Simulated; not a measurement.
## Doped leads and a thin layer: MgSe/LiBr

How does the resistance of MgSe/LiBr depend on the carrier density? The lead is MgSe rock salt(001) and the layer set into it LiBr rock salt(001), on a common net of side 3.896 Å (+0.0 % and +0.0 % against typed lattice constants near PBE's). Layer spacings come from each crystal relaxed along the normal on that net, and the joins take the mean spacing. The first steps treat the bulk crystals alone.

Method: PBE DFT, plane waves, PAW files, in the first sound run; inputs show where later runs differ.

Most raw output is cut from this account.

The structure was built from a prototype and need not be the compound's stable phase.

### 1. Starting point

The structure is cubic, space group Fm-3m (No. 225). Conventional cell: a = 5.510 Å, b = 5.510 Å, c = 5.510 Å, α = 90.00°, β = 90.00°, γ = 90.00°. Nearest to Br lie 6 Li at 2.75 to 2.76 Å. Nearest to Li lie 6 Br at 2.75 to 2.76 Å. Farther neighbours and most contacts between anions are not listed.

### 2. Relaxing along the normal, crystal LiBr rock salt(001)

The crystal is held to the common net and relaxed along the normal.

Input file input.yaml:

```yaml
crystal:
  lattice:
    - [3.896, 0.0, 0.0]
    - [0.0, 3.896, 0.0]
    - [0.0, 0.0, 5.5101567727]
  atoms:
    - { symbol: Br, position: [0.0, 0.0, 0.0] }
    - { symbol: Li, position: [0.5, 0.5, 0.0] }
    - { symbol: Br, position: [0.5, 0.5, 0.5] }
    - { symbol: Li, position: [0.0, 0.0, 0.5] }
kpoints:
  mp_grid: { grid: [6, 6, 4] }
scf:
  occupations: { method: fixed }
  max_iter: 120
hamiltonian:
  xc: pbe
output: {}
relax:
  f_tol: 0.01
  max_steps: 40
  cell: { fix: [a, b, angles] }
```

Command:

```
dft run input.yaml --threads 4 --pin off --max-ram 16384MiB --backend cpu --events-out ev --progress --plain --runs-dir out
```

Elapsed: 1.3 s, on 4 threads of Arm Neoverse V2, shared host; peak memory 0.36 GiB.

Little changed from the start: no atom moved by 0.005 Å and no cell edge by 0.1 %.

This step gave:

```yaml
free_energy: -5981.9187 eV
fermi_energy: 2.004 eV
pressure: 0.01659 GPa
```

### 3. Band edges, crystal LiBr rock salt(001)

The band edges of this cell are searched, off the mesh as well.

input.yaml, the sections that differ from step 2:

```yaml
kpoints:
  mp_grid: { grid: [6, 6, 6] }
  band_path: { path: [VBM, CBM], npoints: 24 }
output:
  eigenvalues: true
checkpoint:
  write: LiBr.run
  compress: false
  write_wavefunctions: false
# crystal, scf, hamiltonian: as in step 2
# relax: removed
```

Run time: 2 s. Hardware: 4 threads; peak memory 0.34 GiB.

Numbers from this step:

| Property | Result |
| --- | --- |
| gap on the k-mesh | 4.912 eV |
| gap on path | 4.912 eV, by band count; negative where bands overlap |
| edge places on path | 0, 0.2520 1/A along the path |

The electronic bands at the labelled points (eV, zero at the Fermi level (highest filled level under fixed occupations); v1 is the highest filled band, c1 the lowest empty one):

```
  point     v4     v3     v2     v1    c1    c2    c3
    VBM  -1.02  -0.55  -0.17   0.00  5.49  6.47  7.79
halfway  -1.10  -0.16  -0.05   0.00  5.08  6.32  7.28
    CBM  -1.13  -0.01  -0.01  -0.01  4.91  6.23  7.12
```

The searched edges give 4.91 eV, as on the mesh.

### 4. Relaxing along the normal, crystal MgSe rock salt(001)

System of this step: MgSe. The structure is cubic, space group Fm-3m (No. 225). Conventional cell: a = 5.510 Å, b = 5.510 Å, c = 5.510 Å, α = 90.00°, β = 90.00°, γ = 90.00°. Se has 6 Mg at 2.75 to 2.76 Å nearest. Mg has 6 Se at 2.75 to 2.76 Å nearest. Farther neighbours and most contacts between anions are not listed.

Input file input.yaml:

```yaml
crystal:
  lattice:
    - [3.896, 0.0, 0.0]
    - [0.0, 3.896, 0.0]
    - [0.0, 0.0, 5.5101567727]
  atoms:
    - { symbol: Se, position: [0.0, 0.0, 0.0] }
    - { symbol: Mg, position: [0.5, 0.5, 0.0] }
    - { symbol: Se, position: [0.5, 0.5, 0.5] }
    - { symbol: Mg, position: [0.0, 0.0, 0.5] }
kpoints:
  mp_grid: { grid: [6, 6, 4] }
scf:
  occupations: { method: fixed }
  max_iter: 120
hamiltonian:
  xc: pbe
output: {}
relax:
  f_tol: 0.01
  max_steps: 40
  cell: { fix: [a, b, angles] }
```

Run time: 2.5 s. Hardware: 4 threads; peak memory 0.41 GiB.

Little changed from the start: no atom moved by 0.005 Å and no cell edge by 0.1 %.

Numbers from this step:

- free energy: -14790.7241 eV
- Fermi energy: 7.365 eV
- pressure: -0.004307 GPa

### 5. The bulk crystal and its band edges, crystal MgSe rock salt(001)

The band edges of the next crystal.

Input file input.yaml:

```yaml
crystal:
  lattice:
    - [3.896, 0.0, 0.0]
    - [0.0, 3.896, 0.0]
    - [0.0, 0.0, 5.506314594]
  atoms:
    - { symbol: Se, position: [0.0, 0.0, 0.0] }
    - { symbol: Mg, position: [0.5, 0.5, 0.0] }
    - { symbol: Se, position: [0.5, 0.5, 0.5] }
    - { symbol: Mg, position: [0.0, 0.0, 0.5] }
kpoints:
  mp_grid: { grid: [6, 6, 6] }
  band_path: { path: [VBM, CBM], npoints: 24 }
scf:
  occupations: { method: fixed }
  max_iter: 120
hamiltonian:
  xc: pbe
output:
  eigenvalues: true
checkpoint:
  write: MgSe.run
  compress: false
  write_wavefunctions: false
```

It took 4.7 s on 4 threads; peak memory 0.39 GiB; 16 s of CPU time.

This step gave:

```yaml
free_energy: -14790.7244 eV
gap_on_the_k_mesh: 1.768 eV
gap_on_path: 1.768 eV, by band count; negative where bands overlap
edge_places_on_path: 0, 0 1/A along the path
```

Levels at VBM (eV): -4.09, -1.71, -1.71, 0.00, 0.00, 0.00, 1.77, 2.40, 4.05, 7.43, 7.43, 7.44.

The searched edges give 1.77 eV, as on the mesh.

### 6. Conductance between doped leads, carrier density 5e20 electrons a cm³

This step: PBE DFT, plane waves, PAW files; ballistic transmission by layer matching, the first crystal as both leads.

System of this step: MgSe (9) / LiBr (3). The cell holds 24 atoms: 9 Se, 9 Mg, 3 Br and 3 Li. Cell: a = 3.896 Å, b = 3.896 Å, c = 33.044 Å, α = 90.0°, β = 90.0°, γ = 90.0°. Regions: 0: MgSe, 18 atoms (9 Se and 9 Mg); 1: LiBr, 6 atoms (3 Br and 3 Li). The structure's axis is c. The cell carries charge −0.25078.

A background charge fills the lead's band edge, with occupations at 300 K and a denser mesh for the small Fermi surface.

Input file input.yaml:

```yaml
crystal:
  lattice:
    - [3.896, 0.0, 0.0]
    - [0.0, 3.896, 0.0]
    - [0.0, 0.0, 33.0436508321]
  atoms:
    - { symbol: Se, position: [0.0, 0.0, 0.0] }
    - { symbol: Mg, position: [0.5, 0.5, 0.0] }
    - { symbol: Se, position: [0.5, 0.5, 0.0833187989] }
    - { symbol: Mg, position: [0.0, 0.0, 0.0833187989] }
    - { symbol: Se, position: [0.0, 0.0, 0.1666375977] }
    - { symbol: Mg, position: [0.5, 0.5, 0.1666375977] }
    - { symbol: Se, position: [0.5, 0.5, 0.2499563966] }
    - { symbol: Mg, position: [0.0, 0.0, 0.2499563966] }
    - { symbol: Se, position: [0.0, 0.0, 0.3332751954] }
    - { symbol: Mg, position: [0.5, 0.5, 0.3332751954] }
    - { symbol: Se, position: [0.5, 0.5, 0.4165939943] }
    - { symbol: Mg, position: [0.0, 0.0, 0.4165939943] }
    - { symbol: Se, position: [0.0, 0.0, 0.4999127931] }
    - { symbol: Mg, position: [0.5, 0.5, 0.4999127931] }
    - { symbol: Se, position: [0.5, 0.5, 0.583231592] }
    - { symbol: Mg, position: [0.0, 0.0, 0.583231592] }
    - { symbol: Se, position: [0.0, 0.0, 0.6665503908] }
    - { symbol: Mg, position: [0.5, 0.5, 0.6665503908] }
    - { symbol: Br, position: [0.5, 0.5, 0.7498982586] }
    - { symbol: Li, position: [0.0, 0.0, 0.7498982586] }
    - { symbol: Br, position: [0.0, 0.0, 0.8332751954] }
    - { symbol: Li, position: [0.5, 0.5, 0.8332751954] }
    - { symbol: Br, position: [0.5, 0.5, 0.9166521322] }
    - { symbol: Li, position: [0.0, 0.0, 0.9166521322] }
total_charge: -0.25078
kpoints:
  mp_grid: { grid: [12, 12, 3] }
scf:
  occupations: { method: fermi_dirac, width: 0.02585 }
  max_iter: 120
hamiltonian:
  xc: pbe
output:
  eigenvalues: true
  transmission: { leads: [[8, 10]], kmesh: [24, 24] }
  write_potential: true
  write_density: true
  volumetric_format: npy
```

Elapsed: 15 min, on 4 threads; peak memory 14 GiB.

This step gave:

```yaml
free_energy: -75528.7822 eV
fermi_energy: 8.808 eV
transmission_at_the_fermi_level_a_spin_zone_mean: 0.001442
channels_of_the_lower_lead: 0.1163
potential_step_in_the_lower_lead: 13.8 meV
ballistic_conductance_of_the_lower_lead: 5.44e13 S/m²
junction_conductance: 8.71e11 S/m²
error_estimates_by_source_in_the_log_s_order: 0.1, 0, 50.8, 33.1, 2.2 %
resistance_area_product_beyond_the_leads: 1.130 Ω um²
```

One spin. Table of transmission, zone mean by energy, zero at the Fermi level of the second SCF:

```
energy (eV)  transmission, zone mean
     -0.259                  0.00319
     -0.233                  0.00179
     -0.207                  0.00111
     -0.181                   6.0e-4
     -0.155                   5.6e-4
     -0.129                  0.00253
     -0.103                  0.00182
     -0.078                  0.00152
     -0.052                  0.00165
     -0.026                  0.00148
      0.000                  0.00144
      0.026                  0.00165
      0.052                  0.00196
      0.078                  0.00316
      0.103                  0.00321
      0.129                  0.00415
      0.155                  0.00547
      0.181                  0.00686
      0.207                  0.00866
      0.233                   0.0107
      0.259                   0.0128
```

One spin. The open channels, zone mean by energy, zero at the Fermi level of the second SCF:

```
energy (eV)  open channels, zone mean
     -0.259                    0.0330
     -0.233                    0.0330
     -0.207                    0.0330
     -0.181                    0.0469
     -0.155                    0.0469
     -0.129                    0.0747
     -0.103                    0.0747
     -0.078                    0.0816
     -0.052                    0.0885
     -0.026                    0.0885
      0.000                     0.116
      0.026                     0.116
      0.052                     0.116
      0.078                     0.130
      0.103                     0.130
      0.129                     0.158
      0.155                     0.165
      0.181                     0.165
      0.207                     0.179
      0.233                     0.193
      0.259                     0.207
```

Transmission over k1 and k2. At 0.0000 eV from the Fermi level.

Ten even steps from '_' (0.000) to '@' (0.119):
```
....__________________________________________..
..__::______________________________________::__
________________________________________________
________________________________________________
________________________________________________
________________________________________________
________________________________________________
________________________________________________
________________________________________________
________________________________________________
______________________..--..____________________
______________________--@@--____________________
______________________..--..____________________
________________________________________________
________________________________________________
________________________________________________
________________________________________________
________________________________________________
________________________________________________
________________________________________________
________________________________________________
..__::______________________________________::__
....__________________________________________..
......______________________________________....
```
Columns: k1 (b1) from -0.5 to 0.458; rows upwards: k2 (b2) from -0.5 to 0.458.

Open channels of the lower lead over k1 and k2. At 0.0000 eV from the Fermi level.

Values, 12 rows by 16 columns, each cell a mean:
```
2.00 1.67 0.00 0.00 0.00 0.00 0.00 0.00 0.00 0.00 0.00 0.00 0.00 0.00 0.50 1.83
0.00 0.00 0.00 0.00 0.00 0.00 0.00 0.00 0.00 0.00 0.00 0.00 0.00 0.00 0.00 0.00
0.00 0.00 0.00 0.00 0.00 0.00 0.00 0.00 0.00 0.00 0.00 0.00 0.00 0.00 0.00 0.00
0.00 0.00 0.00 0.00 0.00 0.00 0.00 0.00 0.00 0.00 0.00 0.00 0.00 0.00 0.00 0.00
0.00 0.00 0.00 0.00 0.00 0.00 0.00 0.33 0.50 0.17 0.00 0.00 0.00 0.00 0.00 0.00
0.00 0.00 0.00 0.00 0.00 0.00 0.33 1.00 1.00 1.00 0.00 0.00 0.00 0.00 0.00 0.00
0.00 0.00 0.00 0.00 0.00 0.00 0.17 0.83 1.00 0.67 0.00 0.00 0.00 0.00 0.00 0.00
0.00 0.00 0.00 0.00 0.00 0.00 0.00 0.00 0.00 0.00 0.00 0.00 0.00 0.00 0.00 0.00
0.00 0.00 0.00 0.00 0.00 0.00 0.00 0.00 0.00 0.00 0.00 0.00 0.00 0.00 0.00 0.00
0.00 0.00 0.00 0.00 0.00 0.00 0.00 0.00 0.00 0.00 0.00 0.00 0.00 0.00 0.00 0.00
1.00 0.67 0.00 0.00 0.00 0.00 0.00 0.00 0.00 0.00 0.00 0.00 0.00 0.00 0.17 0.83
2.00 2.00 0.00 0.00 0.00 0.00 0.00 0.00 0.00 0.00 0.00 0.00 0.00 0.00 0.67 2.00
```
Columns: k1 (b1) from -0.5 to 0.458; rows upwards: k2 (b2) from -0.5 to 0.458.

G = 8.7e11 S/m² (1/G = 1.15 Ω µm²). The largest error estimate is 51 %, from the mesh across the current. In the worse lead the potential repeats within 14 meV, which the program lets pass, though it still puts 33 % of error on the junction's conductance through them.

### 7. Conductance between doped leads, carrier density 2e21 electrons a cm³

Another carrier density.

input.yaml: that of step 6 with these lines changed.

```diff
@@ -30,3 +30,3 @@
     - { symbol: Li, position: [0.0, 0.0, 0.9166521322] }
-total_charge: -0.25078
+total_charge: -1.00313
 kpoints:
```

Elapsed: 12 min, on 4 threads; peak memory 11 GiB; 48 min of CPU time.

Numbers from this step:

```
free energy                                         : -75521.9216 eV
Fermi energy                                        : 9.305 eV
transmission at the Fermi level (a spin, zone mean) : 0.03253
channels of the lower lead                          : 0.2708
potential step in the lower lead                    : 24.5 meV
ballistic conductance of the lower lead             : 1.38e14 S/m²
junction conductance                                : 1.80e13 S/m²
error estimates by source, in the log's order       : 0.1, 0, 26.5, 38.8, 3.2 %
resistance-area product beyond the leads            : 0.04846 Ω um²
```

One spin. Table of transmission, zone mean by energy, zero at the Fermi level of the second SCF:

```
energy (eV)  transmission, zone mean
     -0.259                   0.0185
     -0.233                   0.0187
     -0.207                   0.0195
     -0.181                   0.0218
     -0.155                   0.0254
     -0.129                   0.0285
     -0.103                   0.0307
     -0.078                   0.0311
     -0.052                   0.0316
     -0.026                   0.0315
      0.000                   0.0325
      0.026                   0.0370
      0.052                   0.0430
      0.078                   0.0475
      0.103                   0.0492
      0.129                   0.0484
      0.155                   0.0461
      0.181                   0.0455
      0.207                   0.0491
      0.233                   0.0574
      0.259                   0.0633
```

One spin. Table of open channels, zone mean by energy, zero at the Fermi level of the second SCF:

```
energy (eV)  open channels, zone mean
     -0.259                     0.165
     -0.233                     0.179
     -0.207                     0.193
     -0.181                     0.207
     -0.155                     0.215
     -0.129                     0.215
     -0.103                     0.215
     -0.078                     0.215
     -0.052                     0.229
     -0.026                     0.257
      0.000                     0.271
      0.026                     0.285
      0.052                     0.312
      0.078                     0.319
      0.103                     0.333
      0.129                     0.333
      0.155                     0.347
      0.181                     0.347
      0.207                     0.354
      0.233                     0.354
      0.259                     0.361
```

Transmission over k1 and k2. At 0.0000 eV from the Fermi level.

Ten even steps from '_' (0.000) to '@' (0.933):
```
________________________________________________
________________________________________________
________________________________________________
________________________________________________
________________________________________________
________________________________________________
________________________________________________
________________________________________________
______________________..==..____________________
____________________++++==++++__________________
__________________..++==@@==++..________________
__________________====@@@@@@====________________
__________________..++==@@==++..________________
____________________++++==++++__________________
______________________..==..____________________
________________________________________________
________________________________________________
________________________________________________
________________________________________________
________________________________________________
________________________________________________
________________________________________________
________________________________________________
________________________________________________
```
Columns: k1 (b1) from -0.5 to 0.458; rows upwards: k2 (b2) from -0.5 to 0.458.

Open channels of the lower lead over k1 and k2. At 0.0000 eV from the Fermi level.

Values, 12 rows by 16 columns, each cell a mean:
```
2.00 2.00 1.33 0.33 0.00 0.00 0.00 0.00 0.00 0.00 0.00 0.00 0.00 0.67 1.67 2.00
1.83 1.17 0.33 0.00 0.00 0.00 0.00 0.00 0.00 0.00 0.00 0.00 0.00 0.00 0.67 1.33
0.00 0.00 0.00 0.00 0.00 0.00 0.00 0.00 0.00 0.00 0.00 0.00 0.00 0.00 0.00 0.00
0.00 0.00 0.00 0.00 0.00 0.00 0.00 0.00 0.33 0.00 0.00 0.00 0.00 0.00 0.00 0.00
0.00 0.00 0.00 0.00 0.00 0.00 0.17 0.83 1.00 0.67 0.00 0.00 0.00 0.00 0.00 0.00
0.00 0.00 0.00 0.00 0.00 0.33 1.00 1.33 1.83 1.17 0.83 0.17 0.00 0.00 0.00 0.00
0.00 0.00 0.00 0.00 0.00 0.00 0.67 1.00 1.33 1.00 0.33 0.00 0.00 0.00 0.00 0.00
0.00 0.00 0.00 0.00 0.00 0.00 0.00 0.33 0.83 0.17 0.00 0.00 0.00 0.00 0.00 0.00
0.00 0.00 0.00 0.00 0.00 0.00 0.00 0.00 0.00 0.00 0.00 0.00 0.00 0.00 0.00 0.00
0.83 0.50 0.00 0.00 0.00 0.00 0.00 0.00 0.00 0.00 0.00 0.00 0.00 0.00 0.17 0.50
2.00 1.67 0.83 0.17 0.00 0.00 0.00 0.00 0.00 0.00 0.00 0.00 0.00 0.33 1.17 1.83
2.00 2.00 1.83 0.50 0.00 0.00 0.00 0.00 0.00 0.00 0.00 0.00 0.00 1.00 2.00 2.00
```
Columns: k1 (b1) from -0.5 to 0.458; rows upwards: k2 (b2) from -0.5 to 0.458.

G = 1.8e13 S/m² (1/G = 0.0557 Ω µm²), 21 times the step before of this kind. The largest error estimate is 39 %, from the leads' potential steps. In the worse lead the potential repeats within 24.5 meV, which the program lets pass, though it still puts 39 % of error on the junction's conductance through them.

### 8. Conductance between doped leads, carrier density 2e20 electrons a cm³

input.yaml: that of step 7 with these lines changed.

```diff
@@ -30,3 +30,3 @@
     - { symbol: Li, position: [0.0, 0.0, 0.9166521322] }
-total_charge: -1.00313
+total_charge: -0.10031
 kpoints:
```

Run time: 16 min. Hardware: 4 threads; peak memory 14 GiB; 60 min of CPU time.

One spin. Transmission, zone mean against energy, zero at the Fermi level of the second SCF:

```
energy (eV)  transmission, zone mean
     -0.259                        0
     -0.233                        0
     -0.207                   6.6e-4
     -0.181                   1.5e-4
     -0.155                  0.00221
     -0.129                  0.00113
     -0.103                  0.00111
     -0.078                   1.0e-3
     -0.052                   4.8e-4
     -0.026                   4.0e-4
      0.000                   9.2e-4
      0.026                  0.00100
      0.052                   9.4e-4
      0.078                   9.3e-4
      0.103                   8.9e-4
      0.129                   7.7e-4
      0.155                   8.6e-4
      0.181                   9.7e-4
      0.207                  0.00118
      0.233                  0.00141
      0.259                  0.00176
```

G = 4.1e11 S/m² (1/G = 2.45 Ω µm²), 0.023 times the step before of this kind. The largest error estimate is 65 %, from the leads' potential steps. In the worse lead the potential repeats within 23 meV, which the program lets pass, though it still puts 65 % of error on the junction's conductance through them.

### 9. The runs side by side

This step: Conductance of a barrier between doped leads against the carrier density.

No new run: the results side by side.

Ladder, by row:

```
level        run  conductance_crystal_0  G (S/m²)  resistance beyond half of each lead's own (Ω µm²)  lead_level  core seconds
 5e20  converged                5.44e13   8.71e11                                               1.13           0          3587
 2e21  converged                1.38e14   1.80e13                                            0.04846           0          2854
 2e20  converged                3.28e13   4.07e11                                              2.424           0          3621
```

[end of part 1 of 2]

[Logs are printed without paths, hosts, clocks, repeated set-up lines and the standing remarks that a program may print on its own settings, such as how far it seeks lower states.]

[Hosts, paths, dates, database ids (printed as entryN), source tags and the programs' standing remarks are cut or masked in the printed files.]
